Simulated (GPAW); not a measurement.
# Work function of 1T-CrSe2 monolayer at several levels, part 2 of 2

Wanted: work functions and dipole of 1T-CrSe2 monolayer, with the cost of each level.

GPAW 26.7.0; GPAW, PAW setups; layer in a repeated cell with vacuum, relaxation of atoms and in-plane cell (the session's first sound run).

So far, upper work function (eV): step 3 (the slab's potential, PBE, GPAW) 5.56; step 4 (OptPBE vdW: xc = "optPBE-vdW", GPAW, PAW setups, GPAW) 5.79; step 5 (self-consistent run: xc = "vdW-DF2", GPAW, PAW setups, GPAW) 5.93.

## Step 6: Self-consistent run: xc = "revPBE"

Level of this step: GPAW, PAW setups; slab in vacuum (GPAW).

The same geometry under revPBE, to see how far the functional moves the levels against the vacuum.

File run.py:

```python
import json
import numpy as np
from ase import Atoms
from gpaw import GPAW, PW

slab = Atoms(
    ['Se', 'Cr', 'Se'],
    positions=[
        [1.72529, 0.99610, 8.00000],
        [-0.00000, -0.00000, 9.49638],
        [-0.00000, 1.99219, 10.99277]],
    cell=[[3.45058, -0.0, 0.0], [-1.72529, 2.98829, 0.0], [0.0, 0.0, 18.9928]],
    pbc=[True, True, False],
    magmoms=[0.0, 3.0, 0.0])

slab.calc = GPAW(mode=PW(400), xc='revPBE', kpts={'size': (12, 12, 1), 'gamma': True},
                 occupations={'name': 'fermi-dirac', 'width': 0.05}, nbands='160%',
                 convergence={'density': 1e-05}, maxiter=200,
                 poissonsolver={'dipolelayer': 'xy'},
                 symmetry={'tolerance': 1e-3}, txt='slab.txt')
result = {}
energy = slab.get_potential_energy()
fermi = slab.calc.get_fermi_level()
v = slab.calc.get_electrostatic_potential().mean((0, 1)) - fermi
n = slab.calc.get_pseudo_density().mean((0, 1))
L = slab.cell[2, 2]
z = np.arange(len(v)) * L / len(v)
low, high = slab.positions[:, 2].min(), slab.positions[:, 2].max()
below, above = np.interp([low - 5.8, high + 5.8], z, v)
slopes = [np.interp(x, z, np.gradient(v, z)) for x in (low - 5.8, high + 5.8)]
eps = np.array([[slab.calc.get_eigenvalues(k, s) for k in range(len(slab.calc.get_ibz_k_points()))]
                for s in range(slab.calc.get_number_of_spins())]) - fermi
top, bottom = eps[eps < 0].max(), eps[eps > 0].min()
dipole = slab.get_dipole_moment()[2]
print(f'energy {energy:.4f} eV, Fermi level {fermi:.4f} eV, dipole {dipole:.5f} e A')
print(f'potential 5.8 A off the faces, from the Fermi level: lower {below:.4f} eV, upper {above:.4f} eV')
print(f'slope of the potential there: lower {slopes[0]:.5f}, upper {slopes[1]:.5f} eV/A')
print(f'nearest levels on the mesh: {top:.4f} and {bottom:.4f} eV')
print('magnetic moment', round(slab.get_magnetic_moment(), 3))
result.update(energy=energy, fermi=fermi, dipole=dipole, below=below, above=above, slopes=slopes, edges=[top, bottom],
              z=z.tolist(), v=v.tolist(), n=n.tolist(), positions=slab.positions.tolist(),
              forces=slab.get_forces(apply_constraint=False).tolist(), moments=slab.get_magnetic_moments().tolist())
json.dump(result, open('result.json', 'w'))
```

The run is started by

```sh
$ OMP_NUM_THREADS=1 OPENBLAS_NUM_THREADS=1 python run.py
```

The program printed:

```text
energy -16.7942 eV, Fermi level -1.8174 eV, dipole -0.00008 e A
potential 5.8 A off the faces, from the Fermi level: lower 5.4778 eV, upper 5.4834 eV
slope of the potential there: lower -0.00006, upper 0.00006 eV/A
nearest levels on the mesh: -0.0178 and 0.0011 eV
magnetic moment 2.172
```

The job ended after 42 s (1 thread of Arm Neoverse V1, shared host; peak memory 0.23 GiB).

Numbers from this step:

```yaml
dipole_along_the_normal: -7.59e-5 e·Å
levels_nearest_the_fermi_level_on_the_mesh: -0.01779, 0.001091 eV from the Fermi level
upper_work_function: 5.483 eV
lower_work_function: 5.478 eV
site_moments: -0.1453, 2.434, -0.1453 μB
sum_of_the_site_moments: 2.143 μB
```

The upper face's work function is 5.483 eV, against 5.559 eV in the first plane-wave PBE run at this geometry.

## Step 7: Self-consistent run: xc = "RPBE"

The same geometry under RPBE, to see how far the functional moves the levels against the vacuum.

Edit run.py of step 6 so:

```diff
@@ -15,3 +15,3 @@
 
-slab.calc = GPAW(mode=PW(400), xc='revPBE', kpts={'size': (12, 12, 1), 'gamma': True},
+slab.calc = GPAW(mode=PW(400), xc='RPBE', kpts={'size': (12, 12, 1), 'gamma': True},
                  occupations={'name': 'fermi-dirac', 'width': 0.05}, nbands='160%',
```

The program printed:

```text
energy -16.6416 eV, Fermi level -1.8166 eV, dipole -0.00008 e A
potential 5.8 A off the faces, from the Fermi level: lower 5.4861 eV, upper 5.4916 eV
slope of the potential there: lower -0.00006, upper 0.00006 eV/A
nearest levels on the mesh: -0.0009 and 0.0116 eV
magnetic moment 2.176
```

The job ended after 42 s (1 thread; peak memory 0.23 GiB).

This step gave:

```
dipole along the normal                    : -7.61e-5 e·Å
levels nearest the Fermi level on the mesh : -8.55e-4, 0.01164 eV from the Fermi level
upper work function                        : 5.492 eV
lower work function                        : 5.486 eV
site moments                               : -0.1477, 2.445, -0.1477 μB
sum of the site moments                    : 2.150 μB
```

The upper face's work function is 5.492 eV, against 5.559 eV in the first plane-wave PBE run at this geometry.

## Step 8: Self-consistent run: xc = "LDA"

The same geometry under LDA, to see how far the functional moves the levels against the vacuum.

Edit run.py of step 7 so:

```diff
@@ -15,3 +15,3 @@
 
-slab.calc = GPAW(mode=PW(400), xc='RPBE', kpts={'size': (12, 12, 1), 'gamma': True},
+slab.calc = GPAW(mode=PW(400), xc='LDA', kpts={'size': (12, 12, 1), 'gamma': True},
                  occupations={'name': 'fermi-dirac', 'width': 0.05}, nbands='160%',
```

The program printed:

```text
energy -19.6402 eV, Fermi level -2.0381 eV, dipole -0.00007 e A
potential 5.8 A off the faces, from the Fermi level: lower 5.6851 eV, upper 5.6907 eV
slope of the potential there: lower -0.00006, upper 0.00006 eV/A
nearest levels on the mesh: -0.0189 and 0.0157 eV
magnetic moment 2.12
```

Wall time 54 s (1 thread); peak memory 0.22 GiB.

This step gave:

* dipole along the normal: -7.21e-5 e·Å
* levels nearest the Fermi level on the mesh: -0.01887, 0.01566 eV from the Fermi level
* upper work function: 5.691 eV
* lower work function: 5.685 eV
* site moments: -0.1172, 2.287, -0.1172 μB
* sum of the site moments: 2.053 μB

Electrostatic potential energy of an electron (without an applied field's), less the Fermi level, planar mean against z:

z (Å), electrostatic potential energy of an electron (without an applied field's), less the Fermi level, planar mean (eV) and a bar from the least value:
```
      0.0        5.7 ##############################
      0.5        5.7 ##############################
      1.0        5.7 ##############################
      1.5        5.7 ##############################
      2.0        5.7 ##############################
      2.5        5.7 ##############################
      3.0        5.7 ##############################
      3.5        5.7 ##############################
      4.0        5.7 ##############################
      4.5        5.7 ##############################
      5.0        5.7 ##############################
      5.5        5.7 ##############################
      6.0        5.6 ##############################
      6.5        5.1 #############################
      7.0        3.1 ###########################
      7.5       -4.8 #################
      8.0      -17.8 
      8.5       -7.0 ##############
      9.0       -5.5 ################
      9.5      -11.3 ########
     10.0       -5.4 ################
     10.5       -7.2 ##############
     11.0      -17.8 
     11.5       -4.5 #################
     12.0        3.2 ###########################
     12.5        5.1 #############################
     13.0        5.6 ##############################
     13.5        5.7 ##############################
     14.0        5.7 ##############################
     14.5        5.7 ##############################
     15.0        5.7 ##############################
     15.5        5.7 ##############################
     16.0        5.7 ##############################
     16.5        5.7 ##############################
     17.0        5.7 ##############################
     17.5        5.7 ##############################
     18.0        5.7 ##############################
     18.5        5.7 ##############################
```

The upper face's work function is 5.691 eV, against 5.559 eV in the first plane-wave PBE run at this geometry.

## Step 9: Real-space grid: mode = "fd"

A real-space grid is a second complete basis, so it checks the plane-wave result.

Edit run.py of step 8 so:

```diff
@@ -3,3 +3,3 @@
 from ase import Atoms
-from gpaw import GPAW, PW
+from gpaw import GPAW
 
@@ -15,3 +15,3 @@
 
-slab.calc = GPAW(mode=PW(400), xc='LDA', kpts={'size': (12, 12, 1), 'gamma': True},
+slab.calc = GPAW(mode='fd', h=0.18, xc='PBE', kpts={'size': (12, 12, 1), 'gamma': True},
                  occupations={'name': 'fermi-dirac', 'width': 0.05}, nbands='160%',
```

The program printed:

```text
energy -17.7347 eV, Fermi level -5.5590 eV, dipole -0.00032 e A
potential 5.8 A off the faces, from the Fermi level: lower 5.5562 eV, upper 5.5618 eV
slope of the potential there: lower -0.00001, upper 0.00001 eV/A
nearest levels on the mesh: -0.0031 and 0.0025 eV
magnetic moment 2.164
```

It took 4.1 min on 1 thread; peak memory 0.51 GiB.

Numbers from this step:

```yaml
dipole_along_the_normal: -3.19e-4 e·Å
levels_nearest_the_fermi_level_on_the_mesh: -0.003121, 0.002526 eV from the Fermi level
upper_work_function: 5.562 eV
lower_work_function: 5.556 eV
site_moments: -0.1381, 2.407, -0.1381 μB
sum_of_the_site_moments: 2.131 μB
```

The upper face's work function is 5.562 eV, against 5.559 eV in the first plane-wave PBE run at this geometry.

## Step 10: Atomic orbitals: mode = "lcao"

Atom-centred orbitals end a few angstrom from the surface, which tests how much the density's tail matters.

Edit run.py of step 9 so:

```diff
@@ -15,4 +15,4 @@
 
-slab.calc = GPAW(mode='fd', h=0.18, xc='PBE', kpts={'size': (12, 12, 1), 'gamma': True},
-                 occupations={'name': 'fermi-dirac', 'width': 0.05}, nbands='160%',
+slab.calc = GPAW(mode='lcao', basis='dzp', h=0.18, xc='PBE', kpts={'size': (12, 12, 1), 'gamma': True},
+                 occupations={'name': 'fermi-dirac', 'width': 0.05}, nbands='120%',
                  convergence={'density': 1e-05}, maxiter=200,
```

The program printed:

```text
energy -16.8276 eV, Fermi level -5.4548 eV, dipole -0.00032 e A
potential 5.8 A off the faces, from the Fermi level: lower 5.4520 eV, upper 5.4576 eV
slope of the potential there: lower 0.00000, upper 0.00000 eV/A
nearest levels on the mesh: -0.0051 and 0.0129 eV
magnetic moment 2.181
```

It took 73 s on 1 thread; peak memory 0.25 GiB.

Numbers from this step:

| Item | Value |
| --- | --- |
| dipole along the normal | -3.20e-4 e·Å |
| levels nearest the Fermi level on the mesh | -0.005121, 0.01287 eV from the Fermi level |
| upper work function | 5.458 eV |
| lower work function | 5.452 eV |
| site moments | -0.1420, 2.397, -0.1420 μB |
| sum of the site moments | 2.113 μB |

The electrostatic potential energy of an electron (without an applied field's), less the Fermi level, planar mean by z:

z (Å), electrostatic potential energy of an electron (without an applied field's), less the Fermi level, planar mean (eV) and a bar from the least value:
```
        0        5.5 ##############################
        1        5.5 ##############################
        2        5.5 ##############################
        3        5.5 ##############################
        4        5.5 ##############################
        5        5.5 ##############################
        6        5.4 ##############################
        7        3.1 ###########################
        8      -18.1 
        9       -5.8 ################
       10       -5.7 ################
       11      -18.1 
       12        3.1 ###########################
       13        5.4 ##############################
       14        5.5 ##############################
       15        5.5 ##############################
       16        5.5 ##############################
       17        5.5 ##############################
       18        5.5 ##############################
```

The upper face's work function is 5.458 eV, against 5.559 eV in the first plane-wave PBE run at this geometry.

## Step 11: The ladder

Times are for 1 thread of Arm Neoverse V1, shared host. Results by setting:

| no. | run | upper work function (eV) | lower work function (eV) | time | memory (GiB) |
| --- | --- | --- | --- | --- | --- |
| 1 | pw | 5.559 | 5.553 | 42 s | 0.23 |
| 2 | optPBE vdW | 5.787 | 5.781 | 54 s | 0.36 |
| 3 | vdW DF2 | 5.930 | 5.925 | 52 s | 0.36 |
| 4 | revPBE | 5.483 | 5.478 | 42 s | 0.23 |
| 5 | RPBE | 5.492 | 5.486 | 42 s | 0.23 |
| 6 | LDA | 5.691 | 5.685 | 54 s | 0.22 |
| 7 | fd | 5.562 | 5.556 | 4.1 min | 0.51 |
| 8 | lcao | 5.458 | 5.452 | 73 s | 0.25 |

## Step 12: Side by side

Results and costs are gathered.

This step: comparison of work functions, dipole and cost (GPAW 26.7.0).

Ladder, by row:

| step | code | work function, upper (eV) | work function, lower (eV) | dipole (e Å) | wall time (s) | peak memory (GiB) | threads |
| --- | --- | --- | --- | --- | --- | --- | --- |
| pw | GPAW | 5.559 | 5.553 | -7.53e-5 | 42.42 | 0.23 | 1 |
| optPBE-vdW | GPAW | 5.787 | 5.781 | -7.55e-5 | 53.73 | 0.36 | 1 |
| vdW-DF2 | GPAW | 5.93 | 5.925 | -7.56e-5 | 52.13 | 0.36 | 1 |
| revPBE | GPAW | 5.483 | 5.478 | -7.59e-5 | 41.78 | 0.23 | 1 |
| RPBE | GPAW | 5.492 | 5.486 | -7.61e-5 | 42.15 | 0.23 | 1 |
| LDA | GPAW | 5.691 | 5.685 | -7.21e-5 | 53.79 | 0.22 | 1 |
| fd | GPAW | 5.562 | 5.556 | -3.19e-4 | 243.6 | 0.51 | 1 |
| lcao | GPAW | 5.458 | 5.452 | -3.20e-4 | 72.52 | 0.25 | 1 |

## Step 13: A changed run

One more run, with changed settings.

This step: GPAW, PAW setups; slab in vacuum (GPAW 26.7.0).

Edit run.py of step 10 so:

```diff
@@ -3,3 +3,3 @@
 from ase import Atoms
-from gpaw import GPAW
+from gpaw import GPAW, PW
 
@@ -15,5 +15,5 @@
 
-slab.calc = GPAW(mode='lcao', basis='dzp', h=0.18, xc='PBE', kpts={'size': (12, 12, 1), 'gamma': True},
-                 occupations={'name': 'fermi-dirac', 'width': 0.05}, nbands='120%',
-                 convergence={'density': 1e-05}, maxiter=200,
+slab.calc = GPAW(mode=PW(400), xc='PBE', kpts={'size': (12, 12, 1), 'gamma': True},
+                 occupations={'name': 'fermi-dirac', 'width': 0.05}, nbands='160%',
+                 convergence={'density': 1e-05}, maxiter=75,
                  poissonsolver={'dipolelayer': 'xy'},
@@ -28,4 +28,4 @@
 low, high = slab.positions[:, 2].min(), slab.positions[:, 2].max()
-below, above = np.interp([low - 5.8, high + 5.8], z, v)
-slopes = [np.interp(x, z, np.gradient(v, z)) for x in (low - 5.8, high + 5.8)]
+below, above = np.interp([low - 1.0, high + 1.0], z, v)
+slopes = [np.interp(x, z, np.gradient(v, z)) for x in (low - 1.0, high + 1.0)]
 eps = np.array([[slab.calc.get_eigenvalues(k, s) for k in range(len(slab.calc.get_ibz_k_points()))]
@@ -35,3 +35,3 @@
 print(f'energy {energy:.4f} eV, Fermi level {fermi:.4f} eV, dipole {dipole:.5f} e A')
-print(f'potential 5.8 A off the faces, from the Fermi level: lower {below:.4f} eV, upper {above:.4f} eV')
+print(f'potential 1.0 A off the faces, from the Fermi level: lower {below:.4f} eV, upper {above:.4f} eV')
 print(f'slope of the potential there: lower {slopes[0]:.5f}, upper {slopes[1]:.5f} eV/A')
```

The program printed:

```text
energy -17.6930 eV, Fermi level -1.8869 eV, dipole -0.00008 e A
potential 1.0 A off the faces, from the Fermi level: lower 2.9996 eV, upper 3.0050 eV
slope of the potential there: lower -7.67929, upper 7.67998 eV/A
nearest levels on the mesh: -0.0074 and 0.0041 eV
magnetic moment 2.161
```

Elapsed: 43 s, on 1 thread; peak memory 0.23 GiB.

The run finished. A setting was moved off its sound value on purpose, so it serves as a test and not as the result.

The fault put into the input: the potential probed 1 A off the face (probe = 1.0).

## Step 14: Outcome

| Quantity | Value |
| --- | --- |
| work function, upper and lower face | 5.559 and 5.553 eV |
| dipole along the normal | -7.5e-5 e Å, near the numerical noise |

**Reading.** With plane waves and PBE the work function is 5.56 eV on the upper face and 5.55 eV on the lower. Over the sound runs of the table the upper face's work function spans 5.458 (lcao) to 5.930 eV (vdW-DF2). Atomic orbitals miss the plane-wave value by -0.10 eV, since they describe the tail of the density in the vacuum poorly. The starting lattice was a guess from atomic radii; the relaxation moved it by 7 %. One magnetic start was tried; another order may lie lower. The layer's cell and atoms come from the relaxation; spin-orbit coupling and temperature are left out.

[Logs are printed without paths, hosts, clocks, repeated set-up lines and the standing remarks that a program may print on its own settings, such as how far it seeks lower states.]

[Hosts, paths, dates, database ids (printed as entryN), source tags and the programs' standing remarks are cut or masked in the printed files.]
